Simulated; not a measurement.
## BaCS3 (built on the sites of a database entry of BaCO3), mode at q = (-0.5, -0.5, -0.5) of 54.9i cm⁻¹, pattern of space group no. 8: energy from the parent against largest atomic shift, fitted and tested on a withheld row

System: BaCS3 (built on the sites of a database entry of BaCO3), mode at q = (-0.5, -0.5, -0.5) of 54.9i cm⁻¹, pattern of space group no. 8, 2 Ba, 2 C and 6 S in the cell. Cell as run: a = 6.478, b = 6.478, c = 7.150 Å, angles 63.1, 90.0, 60.0°, 10 atoms. From the study “What BaCS3 (built on the sites of a database entry of BaCO3) distorts into”.

Method: DFT PBEsol, scalar-relativistic, plane waves, PAW. Settings shared by all rows: cutoff 420 eV, 6×6×6 k-mesh. Each path keeps the symmetry of its pattern, so a lower phase may lie along a pattern not tried. Spin-orbit coupling is left out, which can matter for the heavy elements here. The starting cell was built on a prototype and not taken from a measurement, so the phase need not exist.

Results; the value marked ? is withheld:

```
largest atomic shift (Å)  energy from the parent (meV/atom)
                       0                               0.00
                    0.04                              -0.15
                    0.08                              -0.59
                    0.14                              -1.67
                    0.22                              -3.40
                    0.32                                  ?
                    0.45                               1.28
                     0.6                              28.94
```

**Question.** Fit the rows given and predict the energy from the parent at largest atomic shift = 0.32 Å.

**Law.** Measured from the parent, where it is zero, the energy is expanded in even powers of the amplitude, as for a mode whose two signs are alike. In symbols, E = c2 u² + c4 u⁴ + c6 u⁶, with energy from the parent in meV/atom.

**Fit.** Least squares on 6 rows gives c2 = -95.192, c4 = 518.759 and c6 = -86.2078.

```
largest atomic shift (Å)  computed     fit  computed − fit
                    0.04     -0.15  -0.151           0.001
                    0.08     -0.59  -0.588          -0.002
                    0.14     -1.67  -1.667          -0.003
                    0.22     -3.40  -3.402           0.002
                    0.45      1.28   1.280           0.000
                     0.6     28.94  28.940           0.000
```

The quadratic term is negative, so the parent is unstable along this mode; the fit's minimum lies at u = 0.307 Å, 4.44 meV/atom down.

**Prediction.** At largest atomic shift = 0.32 Å the law predicts -4.401 meV/atom. The computed value is -4.37 meV/atom, 0.031 above the prediction. The row lies between fitted rows, so this is an interpolation. The miss is 18 times the rms residual of the fit, 0.002.

Wall times in the study that this comes from, which may hold more runs than are used here (PBEsol, BaCS3, k-mesh 6×6×6, cutoff 420 eV), all on 8 threads of Arm Neoverse N1, shared host:

| run | atoms | q-mesh | runs | wall time |
| --- | --- | --- | --- | --- |
| SCF | 5 | – | 2 | 2.4 to 3 s each |
| cell relaxation | 5 | – | 3 | 11 to 35 s each |
| DFPT phonons and Raman tensors | 5 | – | 1 | 3.5 min |
| DFPT phonons | 5 | 2×2×2 | 1 | 2.3 min |
| SCF | 10 | – | 10 | 6.2 to 18 s each |

[Logs are printed without paths, hosts, clocks, repeated set-up lines and the standing remarks that a program may print on its own settings, such as how far it seeks lower states.]

[Hosts, paths, dates, database ids (printed as entryN), source tags and the programs' standing remarks are cut or masked in the printed files.]
